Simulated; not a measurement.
# Photoemission of amorphous ZnInGaO4, part 6 of 7

How wide do site differences make the core lines of amorphous ZnInGaO4? Spin–orbit coupling is left out of the bands throughout.

DFT, PBE, plane-wave PAW, scalar-relativistic; PAW set soft_1.

So far. Step 5 (Dynamics at 300 K): Beyond half the shortest lattice vector, 3.6 Å, g(r) counts periodic images.

**7. Valence states**

The base run gives the projected DOS, from which the spectra are built.

File input.yaml:

```yaml
crystal:
  lattice:
    - [7.1105308875, 0.0, 0.0]
    - [0.0, 7.1105308875, 0.0]
    - [0.0, 0.0, 7.1105308875]
  atoms:
    - { symbol: In, position: [0.2594188147, 1.1087402791, 0.0702448623] }
    - { symbol: In, position: [0.7922041883, 0.9463464627, 0.3340111708] }
    - { symbol: In, position: [0.4963144849, 0.6743583591, 0.0160778552] }
    - { symbol: In, position: [0.2000423547, 0.4299310692, 0.6920450306] }
    - { symbol: Ga, position: [0.4918452897, 0.3090141885, 0.3647984598] }
    - { symbol: Ga, position: [0.6958338858, 0.5014094865, 0.6917649663] }
    - { symbol: Ga, position: [0.0570657538, 0.7335379437, 0.0753614522] }
    - { symbol: Ga, position: [0.3841989639, 0.7631250316, 0.4311510717] }
    - { symbol: Zn, position: [0.9468382651, 0.417457225, 0.3316963528] }
    - { symbol: Zn, position: [0.5773269603, 1.0088201572, -0.293063156] }
    - { symbol: Zn, position: [1.0854706462, 0.9400084661, 0.6851632393] }
    - { symbol: Zn, position: [0.7562536674, 1.1935437444, 0.9970942446] }
    - { symbol: O, position: [1.1765739146, 0.7116386166, 0.570854094] }
    - { symbol: O, position: [0.2281570965, 1.288111543, 0.2987126493] }
    - { symbol: O, position: [1.2751108325, 0.8338141444, 0.1849013749] }
    - { symbol: O, position: [0.7377098258, 0.2412272601, 0.2752162118] }
    - { symbol: O, position: [0.2202124366, 0.1457426394, -0.2145525669] }
    - { symbol: O, position: [0.8406328589, 0.9885526119, 0.6151967036] }
    - { symbol: O, position: [0.9196112637, 0.4171824413, 0.6008946797] }
    - { symbol: O, position: [0.4933589559, 0.3404855324, 0.6233487635] }
    - { symbol: O, position: [0.7070826972, 0.4556328149, 0.9469749324] }
    - { symbol: O, position: [0.5460103062, 0.0059007777, -0.0155691293] }
    - { symbol: O, position: [0.5152542567, 0.5748659666, 0.3040252343] }
    - { symbol: O, position: [1.2061882581, 0.556482291, -0.0439777406] }
    - { symbol: O, position: [1.5459428095, 0.7165501039, -0.2881064299] }
    - { symbol: O, position: [0.8809472983, 0.6712728459, 1.2468374855] }
    - { symbol: O, position: [0.9594057442, 0.9929612329, 0.0536888649] }
    - { symbol: O, position: [0.504349213, 0.9964972035, 0.4309477751] }
kpoints:
  mp_grid: { grid: [2, 2, 2] }
scf:
  occupations: { method: fermi_dirac, width: 0.03 }
  n_extra_bands: 22
hamiltonian:
  xc: pbe
  pseudopotentials: { kind: paw, paw: { folder: soft_1 } }
output:
  forces: true
  stress: true
  dos:
    projected:
      site_lists:
        In: [0, 1, 2, 3]
        Ga: [4, 5, 6, 7]
        Zn: [8, 9, 10, 11]
        O: [12, 13, 14, 15, 16, 17, 18, 19, 20, 21, 22, 23, 24, 25, 26, 27]
    de: 0.05
    e_range: [-30, 12]
    method: { smearing: { sigma: 0.15, scheme: gaussian } }
  write_density: true
  write_potential: true
  elf: true
  volumetric_format: npy
```

The run is started by

```bash
dft run input.yaml --threads 8 --pin off --max-ram 23552MiB --backend cpu --events-out ev --progress --plain --runs-dir out
```

Numbers of over 12 decimals in the logs are rounded to 6 here.

The log of the run:

```text
[...]
Crystal: 28 atoms, lattice volume = 359.506 Å³
Basis set: ecut = 420 eV, 7075 PW (Γ), exchange–correlation on 96×96×96 points (8 copies of the dense FFT grid, shifted against one another)
Bands: 146, of which v1, the nominal top of the filled ones, is band 124 counted from 1 (123 counted from 0)
Symmetry: 1 space group operations
[...]
k-points: 8
[...]
SCF iter   1: F=—  HF=-59883.271059 eV  |F-HF|=—  |Δ(HF+E_count)|=         —  Δρ=9.27e-2  dr2=1.81e1  ethr=3.10e-3  ⟨swp⟩=6.0  Hψ=4299  notcnv=0
[...]
SCF iter  14: F=-59877.738244 eV  HF=-59877.738244 eV  |F-HF|=6.41e-8  |Δ(HF+E_count)|=   1.01e-7  Δρ=5.29e-6  dr2=8.12e-8  ethr=4.03e-11  ⟨swp⟩=15.4  Hψ=9087  notcnv=0
SCF 1 converged in 14 iterations: F = -59877.738244 eV  dr2 = 8.12e-8
[...]
SCF converged after 14 iterations
Free energy (F): -59877.738244 eV
[...]
Internal energy: -59877.738154 eV  (E = F + TS)
E sigma→0 (E₀):  -59877.738199 eV
Entropy (-TS):   -0.000090 eV (-0.003 meV/atom)
Fermi energy:    7.515456 eV
[...]
--- Forces (eV/Å), atoms counted from 1 ---
  atom   1  In    -0.00248020     0.01262049    -0.00090139
  atom   2  In     0.00615314    -0.00179542    -0.00218176
  atom   3  In     0.00125578    -0.00399218    -0.00404424
  atom   4  In     0.00911151    -0.00746021     0.00657119
  atom   5  Ga    -0.00166172     0.00272740    -0.00131739
  atom   6  Ga    -0.00665783     0.00339987     0.00662331
  atom   7  Ga     0.00291235    -0.00494439    -0.00870294
  atom   8  Ga     0.01018028    -0.00321422    -0.00069024
  atom   9  Zn    -0.00059628    -0.00597708    -0.00146298
  atom  10  Zn    -0.00675085     0.00469062     0.00147875
  atom  11  Zn    -0.00248934     0.00315677     0.00482323
  atom  12  Zn    -0.00000569     0.00039134     0.00573608
  atom  13  O     -0.00019671    -0.00154934     0.00517127
  atom  14  O     -0.00182106    -0.00041344    -0.00138775
  atom  15  O      0.00178685    -0.00070302    -0.00516608
  atom  16  O      0.00071442     0.00087164    -0.00668404
  atom  17  O     -0.00354741    -0.00012599    -0.00265886
  atom  18  O      0.00069210    -0.00296204    -0.00549298
  atom  19  O     -0.00391475    -0.00522447     0.00107902
  atom  20  O     -0.00012065    -0.00286908     0.00173493
  atom  21  O      0.00047966    -0.00576489     0.00319532
  atom  22  O     -0.00028752    -0.00278738    -0.00163366
  atom  23  O      0.00087399     0.00216393     0.00094709
  atom  24  O      0.00027361     0.00147416    -0.00282993
  atom  25  O     -0.00391426     0.01371983    -0.00990095
  atom  26  O     -0.00530155     0.00408007     0.00036545
  atom  27  O     -0.00133913     0.00403273     0.00179804
  atom  28  O      0.00665278    -0.00356262     0.01549674
  max |Σ_I F_I| component: 3.48e-5 eV/Å
--- Stress (GPa, compression-positive) ---
        2.369761       6.097548       2.271181
        6.097548       0.737707       0.028230
        2.271181       0.028230       8.117891
  P = ⅓ Tr σ = 3.7418 GPa (37.418 kbar)
--- Band table (eV; the first three rows and the last of 8) ---
  k-point 0: bands = [... 120 lower, 6.7381, 6.7646, 7.0431, 7.2661, 7.7351, 10.9600, 10.9993, 11.2814, ... 18 higher]
  k-point 1: bands = [... 120 lower, 6.7827, 6.8304, 6.9723, 7.2636, 9.3345, 9.8078, 11.1849, 11.2243, ... 18 higher]
  k-point 2: bands = [... 120 lower, 6.7537, 6.9680, 7.0015, 7.1570, 9.5871, 9.6890, 11.0631, 11.2348, ... 18 higher]
  k-point 7: bands = [... 120 lower, 6.8599, 6.9718, 7.1001, 7.2383, 10.4922, 10.5667, 10.9365, 11.0727, ... 18 higher]
```

Wall time 6.1 s (8 threads of Arm Neoverse V2, shared host); peak memory 2.1 GiB; 46 s of CPU time.

A gap read on the k-mesh alone can miss the band edges.

Numbers from this step:

| Item | Value |
| --- | --- |
| pressure | 3.742 GPa |
| gap on the k-mesh | 0.4690 eV |
| zero of energy | valence-band maximum |
| share of occupied states in no projected shell | 0.0042 of the occupied states in the window |

The DOS has structure finer than the step of the table below, so its rows give means over 1 eV, whole bins alone (the curve runs from -20.4 to 8.27 eV). Peaks (eV: height): total -17.3: 31.6, -12.9: 102, -5.1: 35.2; O 2p -0.7: 25.1; Zn 3d -5.0: 25.5; In 4d -12.9: 62.4; Ga 3d -13.3: 43.8.

* holds the states left over by the projection beside any projected weight of its own. The DOS by E, zero at the valence-band maximum; means over each step; 7 of 12 lines; values in states/eV/cell:

```csv
E (eV),total,O 2p,Zn 3d,In 4d,Ga 3d,O 2s,Ga 4p
-19,0.516,0.00317,5.0e-4,0.00847,0.00612,0.346,0.0285
-18,12.1,0.0697,0.0508,0.309,0.550,8.60,0.831
-17,19.3,0.0825,0.200,0.874,0.899,14.8,0.970
-16,0.163,5.8e-4,0.00422,0.0123,0.00108,0.130,7.8e-4
-15,0,0,0,0,0,0,0
-14,2.56,0.0389,4.4e-4,0.279,2.21,0.0162,0.00318
-13,66.5,0.959,0.0409,32.4,31.7,0.975,0.151
-12,10.9,0.158,0.0322,5.35,4.06,1.10,0.105
-11,0,0,0,0,0,0,0
-10,0,0,0,0,0,0,0
-9,0,0,0,0,0,0,0
-8,0,0,0,0,0,0,0
-7,1.74,0.979,0.168,0.0166,0.00678,0.0480,0.0404
-6,13.9,5.96,4.84,0.0660,0.0515,0.249,0.286
-5,32.0,7.10,22.3,0.0851,0.0619,0.314,0.476
-4,18.5,7.98,7.33,0.0772,0.0663,0.415,0.709
-3,17.6,12.5,2.02,0.101,0.0961,0.375,0.857
-2,20.5,16.9,1.26,0.137,0.107,0.308,0.510
-1,24.5,22.0,1.16,0.173,0.0987,0.176,0.218
0,7.44,6.56,0.507,0.0233,0.0176,0.0720,0.0292
1,0.102,0.0110,9.8e-4,2.0e-4,1.1e-4,0.0239,0.00146
2,1.24,0.409,0.00710,0.00232,0.00134,0.175,0.0750
3,3.02,0.960,0.0110,0.00454,0.00253,0.348,0.263
4,5.66,1.58,0.0164,0.00687,0.00366,0.429,0.650
5,6.65,1.59,0.0177,0.00682,0.00360,0.463,0.679
6,8.52,1.73,0.0154,0.00765,0.00560,0.503,1.08
7,6.73,1.07,0.00759,0.00457,0.00310,0.372,1.04
```

This run's widths, added to any smearing of the DOS itself: Gaussian 0.45 eV, Lorentzian 0.1 eV plus 0.03 an eV of depth. Table of intensity by binding energy, zero at the valence-band maximum; values in % of the maximum within 13 eV:

```csv
binding energy (eV),21.2 eV,100 eV,1486.7 eV,2984.3 eV,8047.8 eV
-1,1.45,0.670,0.155,0.139,0.159
0,31.7,10.7,1.13,0.867,0.825
1,99.1,31.5,3.23,2.66,2.89
2,77.9,26.5,3.40,3.06,4.19
3,57.6,23.9,4.13,3.80,5.78
4,41.2,34.8,8.40,6.90,9.20
5,45.1,78.4,20.4,14.7,13.2
6,28.9,24.8,6.48,6.01,10.9
7,5.70,3.93,1.27,1.34,2.58
8,0.986,1.40,0.723,0.698,0.830
9,0.507,1.30,0.918,0.902,0.973
10,0.324,1.82,1.55,1.54,1.60
11,0.229,3.96,3.76,3.77,3.86
12,-,24.9,25.9,26.2,26.9
13,-,101,97.9,97.1,96.4
14,-,19.2,13.6,12.7,12.1
15,-,4.12,3.30,3.30,3.62
16,-,3.90,3.03,3.40,4.85
17,-,16.5,12.2,14.7,24.0
18,-,11.1,8.14,10.1,17.5
19,-,2.35,1.78,2.17,3.74
20,-,0.856,0.653,0.753,1.16
```

Maxima picked by a test of local sharpness, so broad peaks and shoulders can be missing; peaks within 0.45 eV of a curve's cut are left out. Valence peaks, by row:

```csv
photon energy (eV),binding energy (eV),height (% of the maximum within 13 eV),main shell,its share (%)
21.2,5.151,45.8,O 2p,70.82
21.2,0.9006,100,O 2p,98.85
100,17.35,19.43,O 2s,75.06
100,13.05,101.2,Ga 3d,83.47
100,4.951,78.78,Zn 3d,88.17
100,0.9006,31.8,O 2p,84.21
1487,17.35,14.15,O 2s,70.86
1487,12.9,100,In 4d,70.83
1487,4.951,20.51,Zn 3d,91.68
2984,17.35,17.18,O 2s,73.77
2984,12.9,100,In 4d,79.68
2984,4.951,14.75,Zn 3d,84.04
8048,17.35,28.53,O 2s,75.95
8048,12.9,100,In 4d,86.13
```

Shapes are the site's partial DOS without matrix elements, which overweights lines from ligand s bands. The intensity by emission energy less the core level's binding energy, zero at the valence-band maximum; read off at these points; 7 of 10 lines; values in % of the unpolarised maximum:

```csv
emission energy less the core level's binding energy (eV),Ga K-beta valence,"Ga K-beta valence, E along x","Ga K-beta valence, E along y","Ga K-beta valence, E along z",Ga L3-N1,Zn L-alpha,O K
-20.0,18.9,21.7,17.4,17.6,5.75,0.186,0.0753
-19.0,39.2,45.2,35.9,36.5,18.5,0.269,0.127
-18.0,73.8,85.6,70.0,65.9,40.1,0.559,0.345
-17.5,82.3,95.5,80.1,71.4,35.1,0.803,0.458
-17.4,82.1,95.1,80.2,70.9,32.9,0.842,0.463
-17.0,74.4,85.9,73.5,63.6,22.4,0.901,0.396
-16.0,39.0,44.6,38.8,33.7,7.12,0.516,0.192
-15.0,21.1,23.8,20.8,18.8,3.68,0.404,0.245
-14.0,17.0,18.6,16.4,15.9,3.46,0.469,0.771
-13.0,19.3,20.3,18.7,18.9,5.94,0.691,3.51
-12.0,16.8,17.0,16.6,17.0,4.65,0.813,1.18
-11.0,11.0,11.0,11.0,11.1,2.92,0.920,0.417
-10.0,9.21,9.00,9.33,9.29,3.36,1.28,0.433
-9.0,10.2,9.68,10.5,10.4,5.38,2.01,0.611
-8.0,14.5,13.3,15.1,14.9,12.4,3.68,1.14
-7.0,26.1,23.6,27.7,27.1,53.6,9.65,6.11
-6.0,48.1,43.6,51.2,49.7,96.2,40.1,26.3
-5.0,71.4,65.3,74.8,74.1,54.8,99.4,32.6
-4.0,92.9,83.2,96.2,99.2,35.7,51.7,37.8
-3.4,99.9,90.7,103,106,25.8,27.4,50.8
-3.3,99.9,90.9,103,106,24.5,25.1,52.7
-3.0,97.8,89.4,99.9,104,21.0,19.9,57.6
-2.0,75.0,67.4,77.4,80.1,12.4,11.6,78.9
-1.0,45.4,39.8,47.3,49.2,6.63,8.74,99.6
0.0,22.8,20.2,23.5,24.7,3.02,4.79,33.5
1.0,11.8,10.5,12.2,12.7,1.55,1.55,2.11
```

Window up to 8.3 eV. Shell moments, by row:

```csv
element,shell,occupied states an atom,centre of occupied part (eV),rms width of occupied part (eV),centre up to the window's top (eV),rms width up to the window's top (eV)
Ga,4s,0.7585,-8.716,5.546,-1.085,8.237
Ga,4p,1.303,-8.902,6.734,-1.516,8.982
Ga,3d,9.988,-13.04,1.46,-13.03,1.524
In,5s,0.7472,-6.906,4.835,-0.08565,6.594
In,5p,1.135,-8.354,6.786,0.6518,8.364
In,4d,9.984,-12.8,1.551,-12.78,1.645
O,2s,1.745,-16.09,3.673,-14.24,6.963
O,2p,5.079,-2.723,2.228,-1.984,3.177
Zn,4s,0.529,-6.722,5.494,1.216,6.913
Zn,3d,9.969,-4.666,1.566,-4.646,1.624
Zn,4p*,0.2634,-2.295,1.521,4.723,3.793
```

ELF in the ab plane at fractional z = 0.685, with atoms of In and Ga and Zn and O within 0.2 Å of it. It is the smooth field of the valence electrons, not physical close to the nuclei.

Ten even steps from '_' (0.00) to '@' (0.83), each cell a mean:
```
________....____....______..::%%@@@@%%::
________....______..........::##@@@@**::
..____......____..::----::....--****==..
......--==--..__::**%%%%##==..__::--::..
..::++####++..__++@@@@%%@@##--__________
..--##%%%%**....**@@%%**@@%%==..________
__::++####==..__++@@@@%%@@**--....______
__..::----::..__::**%%##++--::::......__
........::....____..::::::____..::--==--
==..::....::::............______::++####
++::..______::..--++++--..____..--##@@@@
**::..______::::##@@@@##--....::==%%@@@@
++..::..__....--%%@@@@@@++::....++%%@@@@
--....::::....--%%@@@@@@**::__..--**%%##
____..::::::....**@@@@%%==..____..::--::
__..--**####--__..++++--..______________
__..++%%@@@@**::__..............::::..__
....--**%%%%**::__............==****++::
......--++**==..__..______....##@@@@##--
..____..::::..__....________::%%@@@@%%--
```
Columns run along a (7.1 Å), rows up along b (7.1 Å). Atoms in or near the plane, at fractional coordinates: In at (0.20, 0.43), Ga at (0.70, 0.50), Zn at (0.58, 0.01), Zn at (0.09, 0.94), O at (0.55, 0.72).

Electrostatic potential energy in the ab plane at fractional z = 0.685, with atoms of In and Ga and Zn and O within 0.2 Å of it. With pseudopotentials it is smooth inside the atoms' cores, unlike the true potential.

Values in eV, 11 rows by 16 columns, each cell a mean:
```
-37 -43 -39  -9   9  11  10   2 -24 -34 -21   4   5  -7  -1  -2
-13 -25 -17   4  11  12  12  10   5   4   9  12  13  13  12   7
 10   9   8   9  12  13  12   2 -23 -21   4  13  13  13  13  12
 13  12   9   9  12  13  13   4 -21 -21   0   6   8  10  12  13
 11   7   0  -4   1   8  11  12   9   2   6   9   3   4  11  12
  8  -8 -25 -28 -24  -5   8  11   8   2  13  14  11   1   3   5
  6 -11 -27 -28 -26  -7   6  -6 -10   0   3   5   2   5  -4  -2
 11   5  -6 -11  -4   6   8 -10 -14   5  10   9  11  12  13  12
 13  12  10   6   9  12  13  12  10  11  11  12  13  14  14  14
 11  10   8   3   8  13  12   8  -5 -12  -3   8  12  13  13  13
-12 -24 -16   4  11  12  10  -4 -37 -42 -34  -2   4  -9  -1   7
```
Columns run along a (7.1 Å; values clipped at the 3rd and 97th percentile), rows up along b (7.1 Å). Atoms in or near the plane, at fractional coordinates: In at (0.20, 0.43), Ga at (0.70, 0.50), Zn at (0.58, 0.01), Zn at (0.09, 0.94), O at (0.55, 0.72).

Valence density in the ab plane at fractional z = 0.685, with atoms of In and Ga and Zn and O within 0.2 Å of it. It is the smooth field of the valence electrons, not physical close to the nuclei.

Ten steps, logarithmic in the rise over the least value, from '0' (0 e/Å³) to '9' (33 e/Å³), each cell a mean:
```
59951000014763124432
58851000002321112222
24421000001110001111
11111000013321000000
00121100135542000000
00122100136642000000
00111100124542100000
00011100012322210000
00122100001136741000
11345410000149962111
22467531111137852233
22467631233223422343
11355421345321111232
00123211244310000111
00011100123210000000
00012110011100000000
00123210000100000000
00122210001321001100
12222100014763122321
35531000026984224432
```
Columns run along a (7.1 Å), rows up along b (7.1 Å). Atoms in or near the plane, at fractional coordinates: In at (0.20, 0.43), Ga at (0.70, 0.50), Zn at (0.58, 0.01), Zn at (0.09, 0.94), O at (0.55, 0.72).

The spectra weight each projected shell by its atomic cross section (Dirac–Hartree–Slater) and angular factor, for unpolarised light with the analyser at 54.7° from the beam. Broadening, on top of any smearing of the DOS itself: a Gaussian of 0.45 eV and a Lorentzian of 0.1 eV plus 0.03 times the binding energy (full widths), Fermi edge at 77 K. Curves are cut 10 eV under the photon energy, above any shell that the free atom's threshold puts out of reach, or at the lower edge of the window: 11.2 eV at 21.2 eV, 20.5 eV at 100 eV, 20.5 eV at 1486.7 eV, 20.5 eV at 2984.3 eV and 20.5 eV at 8047.8 eV. A star in tables and legends marks shells that hold the states left over by the projection (0.4 % of the filled ones), a stand-in for orbitals that the files don't project on. Dipole terms alone, which is rough above 3 keV; no background, satellites or final-state effects.

How the area divides among the shells (%):

```csv
shell,21.2 eV,100 eV,1486.7 eV,2984.3 eV,8047.8 eV
Ga 4s,0.0,0.1,0.7,1.5,4.7
Ga 3d,0.0,32.3,22.3,15.5,8.1
In 5s,0.0,0.1,0.6,1.4,5.3
In 5p,0.4,0.0,0.4,0.9,2.1
In 4d,0.0,5.3,46.8,54.0,51.0
O 2s,0.0,7.3,9.9,12.8,19.1
O 2p,92.4,23.3,1.9,1.3,0.7
Zn 4s,0.0,0.1,0.3,0.7,2.2
Zn 3d,6.6,31.4,16.7,11.3,5.7
```

Cross sections used, in Mb an electron:

```csv
shell,21.2 eV,100 eV,1486.7 eV,2984.3 eV,8047.8 eV
Ga 4s,0.0091,0.038,5.8e-4,1.5e-4,1.6e-5
Ga 3d,-,0.81,0.0015,1.2e-4,2.2e-6
In 5s,0.0079,0.026,5.0e-4,1.4e-4,1.9e-5
In 5p,0.37,0.0074,2.4e-4,5.7e-5,4.9e-6
In 4d,-,0.13,0.0031,4.1e-4,1.4e-5
O 2s,-,0.26,9.4e-4,1.4e-4,7.3e-6
O 2p,2.7,0.29,6.3e-5,4.7e-6,9.4e-8
Zn 4s,0.018,0.026,4.0e-4,1.0e-4,1.1e-5
Zn 3d,0.39,0.78,0.0011,8.5e-5,1.5e-6
```

The largest force component on a free atom is 0.015 eV/Å, so the atoms are at rest for these settings too.

(Continued in part 7 of 7.)

[Logs are printed without paths, hosts, clocks, repeated set-up lines and the standing remarks that a program may print on its own settings, such as how far it seeks lower states.]

[Hosts, paths, dates, database ids (printed as entryN), source tags and the programs' standing remarks are cut or masked in the printed files.]

[Maps of the electrostatic potential energy from the program leave out the sawtooth potential of an applied field or a dipole correction, so their vacuum need not be flat; work functions include it.]
